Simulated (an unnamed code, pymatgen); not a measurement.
# An unknown phase: cell and symmetry from its lines

Radiation: Cu Kα1 X-rays, λ = 1.54056 Å. One phase. Its formula is BaNiI6.

The pattern is calculated, not measured: kinematic powder X-ray diffraction, neutral independent atoms without anomalous dispersion, Lorentz-polarisation factor of an unpolarised beam without monochromator (pymatgen; isotropic B of 0.49 Å² (Ba), 0.41 Å² (I) and 0.53 Å² (Ni)). In this Laue class inequivalent planes fall at the same angle; a line is named by one strong member, which may differ between radiations. Listed are lines of intensity 0.1 or more between 1° and 40°.

```tsv
2θ (°)	d (Å)	I
14.196	6.2339	1.9
16.599	5.3362	16.0
21.907	4.0538	21.1
23.143	3.8401	0.5
27.611	3.2280	100.0
28.615	3.1169	0.6
28.958	3.0808	5.4
31.767	2.8145	30.2
33.261	2.6914	98.7
33.560	2.6681	10.3
36.605	2.4529	7.8
```

Find the lattice, the cell and the symmetry.

A cell with hexagonal axes accounts for every line: 1/d² = 4(h² + hk + k²)/(3a²) + l²/c². Least squares over the listed lines gives 4/(3a²) = 0.011706 and 1/c² = 0.014027 Å⁻².

| 2θ (°) | 1/d² obs | hkl | 1/d² calc |
| --- | --- | --- | --- |
| 14.196 | 0.02573 | 101 | 0.02573 |
| 16.599 | 0.03512 | 110 | 0.03512 |
| 21.907 | 0.06085 | 021 | 0.06085 |
| 23.143 | 0.06781 | 012 | 0.06781 |
| 27.611 | 0.09597 | 211 | 0.09597 |
| 28.615 | 0.10293 | 202 | 0.10293 |
| 28.958 | 0.10536 | 300 | 0.10536 |
| 31.767 | 0.12624 | 003 | 0.12624 |
| 33.261 | 0.13805 | 122 | 0.13805 |
| 33.560 | 0.14047 | 220 | 0.14047 |
| 36.605 | 0.16621 | 131 | 0.16621 |

Cell: a = 10.6724 Å, c = 8.4435 Å; volume 832.9 Å³.

All indices obey -h+k+l=3n, so the lattice is rhombohedrally centred (R). The space group sets no further condition on zones or rows. Absences alone leave R3, R-3, R32, R3m and R-3m; intensities must choose among them.

In the model, 3 formula units of BaNiI6 fill the cell, 34.7 Å³ a site, density 5.73 g/cm³.

Structure used (BaNiI6, R-3m (no. 166)):

| site | atom | x | y | z |
| --- | --- | --- | --- | --- |
| 3b | Ba | 0 | 0 | 1/2 |
| 18h | I | 0.2166 | 0.4331 | 0.4932 |
| 3a | Ni | 0 | 0 | 0 |

The structure is made up (other elements in a known structure type) and was relaxed with DFT (PBEsol) in that symmetry; it need not be stable.

Run times and hardware (BaNiI6), all on 4 threads of Intel Xeon Platinum 8488C (Sapphire Rapids), shared host:

| program | run | level | atoms | k-mesh | cutoff | wall time |
| --- | --- | --- | --- | --- | --- | --- |
| pymatgen | X-ray powder pattern | – | – | – | – | 2.4 s |
| unnamed code | cell relaxation | PBEsol, spin-polarised | 8 | 4×4×4 | 420 eV | 2 min |

[Logs are printed without paths, hosts, clocks, repeated set-up lines and the standing remarks that a program may print on its own settings, such as how far it seeks lower states.]

[A formula made up here can match a known compound.]
